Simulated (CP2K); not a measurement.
## Near-edge X-ray absorption of 3-ethynylpyridine by TDDFT

Aim: the absorption lines of gas-phase 3-ethynylpyridine (N K edge), atom by atom, and how they depend on functional, basis and the core-level correction.

Calculated with CP2K 2026.2; linear-response TDDFT with core-valence separation, all-electron GAPW.

This is a report of a sequence of runs, with most program output left out.

## (1) The starting structure

Bond lengths: C1–C2 1.201 Å, C2–C3 1.429 Å, C3–C4 1.393 Å, C4–C5 1.394 Å, C5–C6 1.386 Å, C6–N7 1.351 Å, C3–C8 1.389 Å, N7–C8 1.356 Å, C1–H9 1.065 Å, C4–H10 1.087 Å, C5–H11 1.084 Å, C6–H12 1.086 Å, C8–H13 1.087 Å. Angles: C1–C2–C3 180.0°, C2–C1–H9 180.0°, C2–C3–C4 120.9°, C2–C3–C8 121.1°, C4–C3–C8 117.9°, C3–C4–C5 119.4°, C3–C4–H10 120.7°, C5–C4–H10 119.9°, C4–C5–C6 118.4°, C4–C5–H11 121.0°, C6–C5–H11 120.6°, C5–C6–N7 123.8°, C5–C6–H12 121.0°, N7–C6–H12 115.2°.

## (2) Relaxing the start structure

The start structure is a rough guess, built from the bonding pattern.

Contents of run.inp:

```
&GLOBAL
  PROJECT mol
  RUN_TYPE GEO_OPT
  PRINT_LEVEL LOW
  PREFERRED_DIAG_LIBRARY SCALAPACK
&END GLOBAL
&MOTION
  &GEO_OPT
    OPTIMIZER BFGS
    MAX_ITER 60
    MAX_FORCE 6.0E-4
    MAX_DR 6.0E-3
    RMS_DR 3.0E-3
  &END GEO_OPT
&END MOTION
&FORCE_EVAL
  &DFT
    BASIS_SET_FILE_NAME BASIS_MOLOPT_UZH
    POTENTIAL_FILE_NAME POTENTIAL_UZH
    CHARGE 0
    &MGRID
      CUTOFF 320
      REL_CUTOFF 40
    &END MGRID
    &SCF
      EPS_SCF 1.0E-6
      MAX_SCF 60
    &END SCF
    &XC
      &XC_FUNCTIONAL PBE
      &END XC_FUNCTIONAL
    &END XC
  &END DFT
  &SUBSYS
    &CELL
      ABC 15 15 15
      PERIODIC XYZ
    &END CELL
    &TOPOLOGY
      &CENTER_COORDINATES
      &END CENTER_COORDINATES
    &END TOPOLOGY
    &COORD
      C     3.140900    0.177800   -0.642000
      C     1.969500    0.156000   -0.378600
      C     0.575700    0.129200   -0.065500
      C    -0.225200   -0.941400   -0.455600
      C    -1.580900   -0.934400   -0.133200
      C    -2.085200    0.148700    0.570300
      N    -1.337400    1.202800    0.964000
      C    -0.022500    1.167900    0.636100
      H     4.180100    0.197300   -0.875700
      H     0.196800   -1.777600   -1.006400
      H    -2.228300   -1.754100   -0.423900
      H    -3.135400    0.198500    0.844000
      H     0.551800    2.029200    0.966400
    &END COORD
    &KIND C
      BASIS_SET TZV2P-MOLOPT-PBE-GTH-q4
      POTENTIAL GTH-PBE-q4
    &END KIND
    &KIND N
      BASIS_SET TZV2P-MOLOPT-PBE-GTH-q5
      POTENTIAL GTH-PBE-q5
    &END KIND
    &KIND H
      BASIS_SET TZV2P-MOLOPT-PBE-GTH-q1
      POTENTIAL GTH-PBE-q1
    &END KIND
  &END SUBSYS
&END FORCE_EVAL
```

Started as:

```sh
OMP_NUM_THREADS=2 cp2k.psmp -i run.inp -o run.out
```

Run time: 3.4 min. Hardware: 2 threads of Arm Neoverse V1, shared host; peak memory 1.6 GiB; 5.7 min of CPU time.

The optimisation converged. Bond lengths (Å): C1–C2 1.215, C2–C3 1.423, C3–C4 1.408, C3–C8 1.414, C4–C5 1.392, C5–C6 1.399, C6–N7 1.347, N7–C8 1.339, C–H 1.070 to 1.093.

## (3) N K edge, PBEh(45%), aug-cc-pVDZ

One atom of each bonding pattern is excited: N7 (bonded to 2 C).

Contents of run.inp:

```
&GLOBAL
  PROJECT mol
  RUN_TYPE ENERGY
  PRINT_LEVEL LOW
  PREFERRED_DIAG_LIBRARY SCALAPACK
&END GLOBAL
&FORCE_EVAL
  &DFT
    BASIS_SET_FILE_NAME EMSL_BASIS_SETS
    POTENTIAL_FILE_NAME POTENTIAL
    AUTO_BASIS RI_XAS MEDIUM
    CHARGE 0
    &MGRID
      CUTOFF 300
      REL_CUTOFF 50
      NGRIDS 5
    &END MGRID
    &QS
      METHOD GAPW
    &END QS
    &POISSON
      PERIODIC NONE
      PSOLVER WAVELET
    &END POISSON
    &SCF
      SCF_GUESS ATOMIC
      EPS_SCF 1.0E-07
      MAX_SCF 60
    &END SCF
    &XC
      &XC_FUNCTIONAL
        &HYB_GGA_XC_PBEH
          _BETA 0.45
        &END HYB_GGA_XC_PBEH
      &END XC_FUNCTIONAL
      &HF
        FRACTION 0.45
        &MEMORY
          MAX_MEMORY 4800
        &END MEMORY
      &END HF
    &END XC
    &XAS_TDP
      &DONOR_STATES
        DEFINE_EXCITED BY_INDEX
        ATOM_LIST 7
        STATE_TYPES 1s
        N_SEARCH 8
        LOCALIZE
      &END DONOR_STATES
      TAMM_DANCOFF T
      N_EXCITED 30
      GRID N 150 200
      &KERNEL
        RI_REGION 3
        &XC_FUNCTIONAL
          &HYB_GGA_XC_PBEH
            _BETA 0.45
          &END HYB_GGA_XC_PBEH
        &END XC_FUNCTIONAL
        &EXACT_EXCHANGE
          FRACTION 0.45
        &END EXACT_EXCHANGE
      &END KERNEL
    &END XAS_TDP
    &LOCALIZE
    &END LOCALIZE
  &END DFT
  &SUBSYS
    &CELL
      ABC 16 16 16
      PERIODIC NONE
    &END CELL
    &TOPOLOGY
      &CENTER_COORDINATES
      &END CENTER_COORDINATES
    &END TOPOLOGY
    &COORD
      C     3.152750    0.182279   -0.647486
      C     1.968158    0.158062   -0.379100
      C     0.579009    0.123405   -0.070311
      C    -0.232757   -0.958145   -0.462144
      C    -1.584639   -0.934757   -0.132574
      C    -2.088349    0.158658    0.579726
      N    -1.334240    1.205107    0.968432
      C    -0.035243    1.176215    0.645751
      H     4.196332    0.198932   -0.881140
      H     0.203455   -1.789143   -1.014754
      H    -2.242736   -1.754107   -0.421163
      H    -3.146282    0.202099    0.849959
      H     0.564543    2.031395    0.964804
    &END COORD
    &KIND C
      BASIS_SET aug-cc-pVDZ
      POTENTIAL ALL
    &END KIND
    &KIND N
      BASIS_SET aug-cc-pVDZ
      POTENTIAL ALL
    &END KIND
    &KIND H
      BASIS_SET aug-cc-pVDZ
      POTENTIAL ALL
    &END KIND
  &END SUBSYS
&END FORCE_EVAL
```

Wall time 2.8 min (2 threads); peak memory 3.5 GiB.

229 basis functions. The leading line of an atom is its first one with 35 % of the strongest within 2.5 eV of its lowest line over the strength cut. The first lines with a strength over 0.0015, states within 0.01 eV together:

```csv
atom,energy (eV),states,"strength, one atom"
N7 (bonded to 2 C),394.83,1,0.0518
,400.49,2,0.0069
,402.12,1,0.0046
,402.36,1,0.0024
,402.45,1,0.0029
,403.05,1,0.0021
,403.35,1,0.0037
```

On this uncorrected scale the thresholds (GW2X ionisation energy less its shift, from the run below) lie at N7 400.9 eV; lines above them are discretised continuum.

Broadened with Gaussians of full width 0.5 eV, alike atoms added (oscillator strength per eV; rows of zeros left out):

```csv
E (eV),sum
394.25,0.002
394.50,0.028
394.75,0.089
395.00,0.072
395.25,0.015
395.50,0.001
399.75,0.001
400.00,0.003
400.25,0.009
400.50,0.016
400.75,0.011
401.00,0.004
401.25,0.001
401.50,0.001
401.75,0.003
402.00,0.011
402.25,0.016
402.50,0.013
402.75,0.007
403.00,0.008
403.25,0.012
403.50,0.012
403.75,0.010
404.00,0.011
```

## (4) GW2X correction, N K edge

Changed: GW2X switched on. The orbitals of the earlier run with this functional and basis are copied in, so most of the SCF is skipped.

run.inp: that of step 3 with these lines changed.

```diff
@@ -25,3 +25,3 @@
     &SCF
-      SCF_GUESS ATOMIC
+      SCF_GUESS RESTART
       EPS_SCF 1.0E-07
@@ -64,2 +64,4 @@
       &END KERNEL
+      &GW2X
+      &END GW2X
     &END XAS_TDP
```

Run time: 44 s. Hardware: 2 threads; peak memory 3.6 GiB; 78 s of CPU time.

The closing ENERGY line (-322.386 Ha) differs from the SCF total energy (-324.101 Ha); it is printed after the GW2X step and isn't used here.

Against PBEh(45%) in aug-cc-pVDZ, the leading line moves by +4.81 eV, to 399.64 eV.

```csv
atom,GW2X shift (eV),core ionisation energy (eV),leading line (eV),term value (eV)
N7,4.81,405.66,399.64,6.02
```

## (5) Another functional, N K edge

Changed: functional from PBEh(45%) to PBE0.

run.inp: that of step 3 with these lines changed.

```diff
@@ -32,3 +32,2 @@
         &HYB_GGA_XC_PBEH
-          _BETA 0.45
         &END HYB_GGA_XC_PBEH
@@ -36,3 +35,3 @@
       &HF
-        FRACTION 0.45
+        FRACTION 0.25
         &MEMORY
@@ -57,3 +56,2 @@
           &HYB_GGA_XC_PBEH
-            _BETA 0.45
           &END HYB_GGA_XC_PBEH
@@ -61,3 +59,3 @@
         &EXACT_EXCHANGE
-          FRACTION 0.45
+          FRACTION 0.25
         &END EXACT_EXCHANGE
```

Elapsed: 2.8 min, on 2 threads; peak memory 3.5 GiB; 4.8 min of CPU time.

Against PBEh(45%) in aug-cc-pVDZ, the leading line moves by -6.63 eV, to 388.20 eV; the strength of N7's goes from 0.0518 to 0.0385. The next line of N7 over the strength cut lies 3.72 eV higher, against 5.66.

## (6) GW2X on another functional, N K edge

Changed: functional from PBEh(45%) to PBE0 and GW2X switched on. The orbitals of the earlier run with this functional and basis are copied in, so most of the SCF is skipped.

run.inp: that of step 3 with these lines changed.

```diff
@@ -25,3 +25,3 @@
     &SCF
-      SCF_GUESS ATOMIC
+      SCF_GUESS RESTART
       EPS_SCF 1.0E-07
@@ -32,3 +32,2 @@
         &HYB_GGA_XC_PBEH
-          _BETA 0.45
         &END HYB_GGA_XC_PBEH
@@ -36,3 +35,3 @@
       &HF
-        FRACTION 0.45
+        FRACTION 0.25
         &MEMORY
@@ -57,3 +56,2 @@
           &HYB_GGA_XC_PBEH
-            _BETA 0.45
           &END HYB_GGA_XC_PBEH
@@ -61,5 +59,7 @@
         &EXACT_EXCHANGE
-          FRACTION 0.45
+          FRACTION 0.25
         &END EXACT_EXCHANGE
       &END KERNEL
+      &GW2X
+      &END GW2X
     &END XAS_TDP
```

Wall time 51 s (2 threads); peak memory 3.6 GiB; 90 s of CPU time.

The closing ENERGY line (-322.371 Ha) differs from the SCF total energy (-324.079 Ha); it is printed after the GW2X step and isn't used here.

Against PBEh(45%) in aug-cc-pVDZ, the leading line moves by +6.67 eV, to 401.50 eV. The next line of N7 over the strength cut lies 3.72 eV higher, against 5.66.

```csv
atom,GW2X shift (eV),core ionisation energy (eV),leading line (eV),term value (eV)
N7,13.30,405.45,401.50,3.95
```

## (7) Another basis, N K edge

Changed: basis from aug-cc-pVDZ to 6-311G**.

run.inp: that of step 3 with these lines changed.

```diff
@@ -93,3 +93,3 @@
     &KIND C
-      BASIS_SET aug-cc-pVDZ
+      BASIS_SET 6-311G**
       POTENTIAL ALL
@@ -97,3 +97,3 @@
     &KIND N
-      BASIS_SET aug-cc-pVDZ
+      BASIS_SET 6-311G**
       POTENTIAL ALL
@@ -101,3 +101,3 @@
     &KIND H
-      BASIS_SET aug-cc-pVDZ
+      BASIS_SET 6-311G**
       POTENTIAL ALL
```

Elapsed: 99 s, on 2 threads; peak memory 2.5 GiB.

Against PBEh(45%) in aug-cc-pVDZ, the leading line moves by -0.48 eV, to 394.35 eV; the strength of N7's goes from 0.0518 to 0.0543. The next line of N7 over the strength cut lies 5.94 eV higher, against 5.66.

```csv
atom,energy (eV),states,"strength, one atom"
N7 (bonded to 2 C),394.35,1,0.0543
,400.29,1,0.0031
,400.36,1,0.0025
,400.44,1,0.0063
```

## (8) Full TDDFT, N K edge

Changed: the Tamm–Dancoff approximation dropped. The orbitals of the earlier run with this functional and basis are copied in, so most of the SCF is skipped.

run.inp: that of step 3 with these lines changed.

```diff
@@ -25,3 +25,3 @@
     &SCF
-      SCF_GUESS ATOMIC
+      SCF_GUESS RESTART
       EPS_SCF 1.0E-07
@@ -50,3 +50,3 @@
       &END DONOR_STATES
-      TAMM_DANCOFF T
+      TAMM_DANCOFF F
       N_EXCITED 30
```

Run time: 40 s. Hardware: 2 threads; peak memory 3.5 GiB; 71 s of CPU time.

Against PBEh(45%) in aug-cc-pVDZ, the leading lines stay where they were.

## (9) Another input, N K edge

In this try the input is made faulty on purpose, to show what that does.

run.inp: that of step 3 with these lines changed.

```diff
@@ -13,3 +13,3 @@
     &MGRID
-      CUTOFF 300
+      CUTOFF 60
       REL_CUTOFF 50
```

It took 81 s on 2 threads; peak memory 2 GiB.

The input has a fault: the plane-wave cutoff is far too low. Against PBEh(45%) in aug-cc-pVDZ, the leading line moves by -0.47 eV, to 394.36 eV.

```csv
atom,energy (eV),states,"strength, one atom"
N7 (bonded to 2 C),394.36,1,0.0520
,400.00,1,0.0023
,400.02,1,0.0023
,400.29,1,0.0023
```

## (10) The N K edge level by level

```csv
level,exact exchange (%),N7 (eV)
PBE0,25,388.20
PBEh(45%),45,394.83
PBE0 + GW2X,25,401.50
PBEh(45%) + GW2X,45,399.64
```

Leading lines.

## (11) Outcome

| Item | Value |
| --- | --- |
| N 1s ionisation energy, PBEh(45%) + GW2X | N7 405.66 eV |
| N K edge, leading lines, PBEh(45%) + GW2X | N7 399.64 eV |

What this shows: With GW2X the ionisation energy of N7 follows the functional less (405.45 and 405.66 eV) than the term value does (3.95 and 6.02 eV). At the N K edge the leading line of N7 moves from 388.2 eV (PBE0) to 394.8 eV (PBEh(45%)); with GW2X it lies at 401.5 eV (PBE0) and 399.6 eV (PBEh(45%)). Lines are vertical, at one geometry, with no vibrational structure. GW2X ionisation energies and lines can be off by 1 to 2 eV either way, and a good line position may hide errors that cancel. These values hold no scalar relativity, about 0.2 eV for N 1s. Rydberg lines, and the discretised continuum above threshold, depend on the basis and the box.

[Logs are printed without paths, hosts, clocks, repeated set-up lines and the standing remarks that a program may print on its own settings, such as how far it seeks lower states.]

[Hosts, paths, dates, database ids (printed as entryN), source tags and the programs' standing remarks are cut or masked in the printed files.]
